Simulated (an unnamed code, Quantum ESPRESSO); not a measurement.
# STM maps of 1T-SbTeI, 1 layer, part 4 of 5

Wanted: constant-height and constant-current maps of 1T-SbTeI, 1 layer.

Quantum ESPRESSO 7.5; plane-wave DFT, PBE, GBRV ultrasoft pseudopotentials; geometry and cross-check by the unnamed code with PAW datasets.

So far. Step 2 (Geometry from the unnamed code): The relaxation lowers the energy by 190 meV an atom. Step 4 (Electrostatic potential): The vacuum slopes by 38 meV/Å, alike on both sides: the field of the images of an uncorrected polar slab, so these levels are no clean work functions.

**9. Image for the window 0 to 2.2 eV**

File ildos3.in:

```
&inputpp
  prefix = 'nscf'
  outdir = './out'
  filplot = 'ildos3.dat'
  plot_num = 10
  emin = -0.8504
  emax = 1.3496
/
```

On the command line:

```console
> OMP_NUM_THREADS=1 mpirun -n 2 pp.x -in ildos3.in > ildos3.out
```

Read from the output:

```
corrugation, 0 to 2.2 eV, current set at 2.5 Å                                   : 0.6518 Å
corrugation, 0 to 2.2 eV, current set at 3.5 Å                                   : 0.2739 Å
decay constant κ of the states from 0 to 2.2 eV (the density falls as exp(−2κz)) : 0.9642 Å⁻¹
```

Window 0 to 2.2 eV. The planar mean of the window's density by height over the top atom:

| height over the top atom (Å) | planar mean of the window's density (e/Å³) |
| --- | --- |
| 1.50 | 0.0112 |
| 1.70 | 0.00784 |
| 1.90 | 0.00544 |
| 2.10 | 0.00376 |
| 2.30 | 0.00260 |
| 2.50 | 0.00179 |
| 2.70 | 0.00123 |
| 2.90 | 8.4e-4 |
| 3.10 | 5.7e-4 |
| 3.30 | 3.9e-4 |
| 3.50 | 2.6e-4 |
| 3.70 | 1.8e-4 |
| 3.90 | 1.2e-4 |
| 4.10 | 8.1e-5 |
| 4.30 | 5.5e-5 |
| 4.50 | 3.7e-5 |
| 4.70 | 2.5e-5 |
| 4.90 | 1.7e-5 |

Tip height over the top atom over a1 and a2. Window 0 to 2.2 eV about the Fermi level; constant current, set by the mean density at 2.5 Å.

Ten even steps from '_' (1.99 Å) to '@' (2.64 Å), each cell a mean:
```
____..--==++****##%%%%@@@@@@@@@@@@@@%%%%%%##**++==--::..____
..::--==++**####%%%%@@@@@@@@@@@@@@@@%%%%%%##**++==--::......
::--==++**####%%%%@@@@@@@@@@@@@@@@@@%%%%####**++==--::::::::
==++****##%%%%@@@@@@@@@@@@@@@@@@@@@@%%%%####**++====--------
++**####%%%%@@@@@@@@@@@@@@@@@@@@@@@@%%%%%%##**++++========++
**##%%%%%%@@@@@@@@@@@@@@@@@@@@@@@@@@%%%%%%##****++++++++++**
##%%%%@@@@@@@@@@@@@@@@@@@@@@@@@@@@@@%%%%%%##******++++****##
%%%%@@@@@@@@@@@@@@@@@@@@@@@@@@@@@@@@%%%%%%####********######
%%@@@@@@@@@@@@@@@@@@@@@@@@@@@@@@@@@@%%%%%%######**######%%%%
@@@@@@@@@@@@@@@@@@@@@@@@@@@@@@@@@@@@%%%%##############%%%%%%
@@@@@@@@@@@@@@@@@@@@@@@@@@@@@@@@@@%%%%%%############%%%%%%@@
@@@@@@@@@@@@@@@@@@@@@@@@@@@@@@@@%%%%%%##############%%%%%%@@
@@@@@@@@@@@@@@@@@@@@@@@@@@@@%%%%%%%%##############%%%%%%%%%%
%%%%%%%%%%%%%%%%%%%%%%%%%%%%%%%%####################%%%%%%%%
%%%%############%%%%%%%%%%##############################%%%%
############################################################
****++++++++************############################********
============++++++********######################******++++++
------------====++++****######%%%%%%%%%%######****++++====--
......::::--====++****####%%%%%%%%%%%%%%%%####**++++==----::
______..::--==++++**####%%%%%%%%%%%%%%%%%%####**++==--::....
______..::==++++**##%%%%%%@@@@@@@@@@%%%%%%##****++==--....__
```
Columns: a1 from 0 to 0.975; rows upwards: a2 from 0 to 0.975.

**10. Cross-check with the unnamed code**

A second code with its own PAW datasets, on the same atoms.

Level of this step: plane-wave DFT, PBE, unnamed-code PAW (unnamed code).

File input.yaml:

```yaml
crystal:
  lattice:
    - [4.27725, 0.0, 0.0]
    - [-2.138625, 3.7042071583, 0.0]
    - [0.0, 0.0, 19.1274305554]
  atoms:
    - { symbol: I, position: [0.6666666667, 0.3333333333, 0.4000108152] }
    - { symbol: Sb, position: [0.0, 0.0, 0.5074382758] }
    - { symbol: Te, position: [0.3333333333, 0.6666666667, 0.5961268981] }
kpoints:
  mp_grid: { grid: [18, 18, 1] }
hamiltonian:
  xc: pbe
scf:
  occupations: { method: fermi_dirac, width: 0.05 }
  convergence: { dr2_threshold: 1.0e-08 }
output:
  band_densities:
    - { e_range: [-1.0, 0.0] }
    - { e_range: [0.0, 1.0] }
    - { e_range: [-0.3, 0.0] }
    - { e_range: [0.0, 2.2] }
  write_potential: true
  write_density: true
  volumetric_format: npy
```

On the command line:

```console
> dft run input.yaml --threads 2 --pin off --max-ram 4096MiB --backend cpu --events-out ev --progress --plain --runs-dir out
```

Numbers of over 12 decimals in the logs are rounded to 6 here.

Log:

```text
[...]
Crystal: 3 atoms, lattice volume = 303.052 Å³
Basis set: ecut = 420 eV, 5841 PW (Γ)
Bands: 29, of which v1, the nominal top of the filled ones, is band 24 counted from 1 (23 counted from 0)
Symmetry: 6 space group operations
[...]
k-points: 37 of 324 (time reversal used)
[...]
SCF iter   1: F=—  HF=-20978.091731 eV  |F-HF|=—  |Δ(HF+E_count)|=         —  Δρ=9.32e-4  dr2=7.67e-3  ethr=1.77e-3  ⟨swp⟩=10.3  Hψ=5949  notcnv=0
[...]
SCF iter  10: F=-20978.092854 eV  HF=-20978.092854 eV  |F-HF|=4.04e-10  |Δ(HF+E_count)|=   8.32e-9  Δρ=2.90e-7  dr2=5.07e-10  ethr=2.08e-11  ⟨swp⟩=9.4  Hψ=3925  notcnv=0
SCF 1 converged in 10 iterations: F = -20978.092854 eV  dr2 = 5.07e-10
[...]
NSCF: frozen V_eff on 30 k-points
WARN: The output density's exchange-correlation potential varies sharply where the density is thin. Do not read a vacuum level from v_tot or v_xc, or from such a field of the output density. On a cell that repeats whose density bears no net charge and no dipole along the vacuum's axis use v_es (v_loc + v_h of the components); under efield.dipole_correction with no amplitude use v_es + v_field, which holds any externa [...]
SCF converged after 10 iterations
Free energy (F): -20978.092854 eV
[...]
Internal energy: -20978.092854 eV  (E = F + TS)
E sigma→0 (E₀):  -20978.092854 eV
Entropy (-TS):   -0.000000 eV (-0.000 meV/atom)
Fermi energy:    -0.229786 eV
[...]
--- Band table (eV; the first three rows and the last of 37) ---
  k-point 0: bands = [... 20 lower, -2.2684, -1.6793, -1.6793, -1.4234, 0.3211, 0.9029, 0.9029, 3.7581, ... 1 higher]
  k-point 1: bands = [... 20 lower, -2.3436, -1.8515, -1.6676, -1.2206, 0.4689, 0.9043, 0.9537, 3.8060, ... 1 higher]
  k-point 2: bands = [... 20 lower, -2.5249, -2.1784, -1.6620, -0.9853, 0.6022, 1.0905, 1.1326, 3.9287, ... 1 higher]
  k-point 36: bands = [... 20 lower, -4.3667, -2.5573, -2.4184, -1.5493, 1.5075, 1.9953, 2.3207, 5.6263, ... 1 higher]
--- Band densities, each state counted as filled ---
  window                                       electrons  max residual (eV)  cut levels
  e_range: [-1, 0]                              0.629630             8.3e-6           0
  e_range: [0, 1]                               0.228395             2.2e-4           0
  e_range: [-0.3, 0]                            0.000000                  -           0
  e_range: [0, 2.2]                             4.567901             8.1e-5           0
```

Wall time 33 s (2 threads); peak memory 0.76 GiB.

This step gave:

- free energy: -20978.0929 eV
- Fermi energy: -0.2298 eV
- gap by band count: 1.249 eV
- corrugation, -1 to 0 eV, current set at 3.5 Å: 0.5494 Å
- decay constant κ of the states from -1 to 0 eV (the density falls as exp(−2κz)): 1.184 Å⁻¹
- apparent barrier height (κ/0.512)², -1 to 0 eV: 5.345 eV
- corrugation, 0 to 1 eV, current set at 2.5 Å: 0.1778 Å
- corrugation, 0 to 1 eV, current set at 3.5 Å: 0.08348 Å
- decay constant κ of the states from 0 to 1 eV (the density falls as exp(−2κz)): 0.9357 Å⁻¹
- apparent barrier height (κ/0.512)², 0 to 1 eV: 3.336 eV
- corrugation, 0 to 2.2 eV, current set at 2.5 Å: 0.5441 Å
- corrugation, 0 to 2.2 eV, current set at 3.5 Å: 0.2186 Å
- decay constant κ of the states from 0 to 2.2 eV (the density falls as exp(−2κz)): 0.9958 Å⁻¹
- apparent barrier height (κ/0.512)², 0 to 2.2 eV: 3.778 eV

Tip height over the top atom over a1 and a2. Window -1 to 0 eV about the Fermi level; constant current, set by the mean density at 3.5 Å.

Ten even steps from '_' (3.20 Å) to '@' (3.75 Å), each cell a mean:
```
____....::--====++++****##########******++++==----::..______
__....::--==++++****##################****++==----::..______
..::::--==++****####%%%%%%%%%%%%%%####****++==----::....__..
::--==++++**####%%%%%%@@@@@@@@%%%%%%####**++==----::........
--==++++**####%%%%@@@@@@@@@@@@@@%%%%##****++==--::::....::::
==++++**##%%%%@@@@@@@@@@@@@@@@@@%%%%##**++++==--::::::::::--
++++**##%%%%@@@@@@@@@@@@@@@@@@%%%%####**++==----::::::::--==
++**####%%%%@@@@@@@@@@@@@@@@@@%%%%##**++++==--::::::::----==
****##%%%%@@@@@@@@@@@@@@@@@@%%%%##**++++==--::::::::::--==++
**####%%%%@@@@@@@@@@@@@@%%%%####**++++==--::::::::::----==++
**####%%%%%%@@@@@@@@%%%%%%####**++++==--::::....::::--====++
****####%%%%%%%%%%%%%%####****++====--::::......::::--==++++
****##################****++++==----::..........::::--====++
++******########******++++====--::::............::::--====++
++++++++******++++++++====----::::......__......::::----====
======++++++++======------::::..................::::------==
--------------------::::::::::................::::::::::----
::::::::::::::::::::::::::::::::::::::::::::::::::::::::::::
..............::::::::::::::--------------::::::::::::::....
________........::::--------============------::::::........
________......::----======++++++++++++======----::::....____
________..::::--====++++++**********++++++====--::::..______
```
Columns: a1 from 0 to 0.967; rows upwards: a2 from 0 to 0.967.

Tip height over the top atom over a1 and a2. Window 0 to 1 eV about the Fermi level; constant current, set by the mean density at 2.5 Å.

Ten even steps from '_' (2.42 Å) to '@' (2.60 Å), each cell a mean:
```
....::::::----====++++****************++++====----::::::....
..::::----====++++****############******++====----::::::....
::::----==++++****####%%%%%%%%%%####****++++==----::::::..::
::----==++****####%%%%%%@@@@%%%%%%####**++++==----::::::::::
----==++****##%%%%@@@@@@@@@@@@%%%%####**++====--::::::::::::
--==++****##%%%%@@@@@@@@@@@@@@%%%%##****++==----::::::::::--
==++****##%%%%@@@@@@@@@@@@@@@@%%%%##**++====--::::::::::----
==++**##%%%%@@@@@@@@@@@@@@@@%%%%##****++==--::::::::::::--==
++****##%%%%@@@@@@@@@@@@@@%%%%##****++==--::::......::::--==
++**####%%%%@@@@@@@@@@@@%%%%##****++==--::::........::----==
++**####%%%%%%%%%%%%%%%%####**++++==--::::..........::--====
++****######%%%%%%######****++====--::....______....::--====
++******############****++++==--::::..__________....::--====
++++++************++++++====--::::..____________....::----==
====++++++++++++++====----::::....______________....::----==
==================------::::....________________....::::----
------------------::::::........____________........::::::--
::--------::::::::::::............................::::::::::
::::::::::::::::::::::::::::::::::::::::::::::::::::::::::::
..::::::::::::::::::::::--------------------::::::::::::::::
..........::::::::------================--------::::::::....
........::::::----======++++++++++++++======------::::::....
```
Columns: a1 from 0 to 0.967; rows upwards: a2 from 0 to 0.967.

(Part 4 of 5 ends here.)

[Logs are printed without paths, hosts, clocks, repeated set-up lines and the standing remarks that a program may print on its own settings, such as how far it seeks lower states.]

[Hosts, paths, dates, database ids (printed as entryN), source tags and the programs' standing remarks are cut or masked in the printed files.]

[Maps of the electrostatic potential energy from the unnamed code leave out the sawtooth potential of an applied field or a dipole correction, so their vacuum need not be flat; planar profiles and work functions include it.]
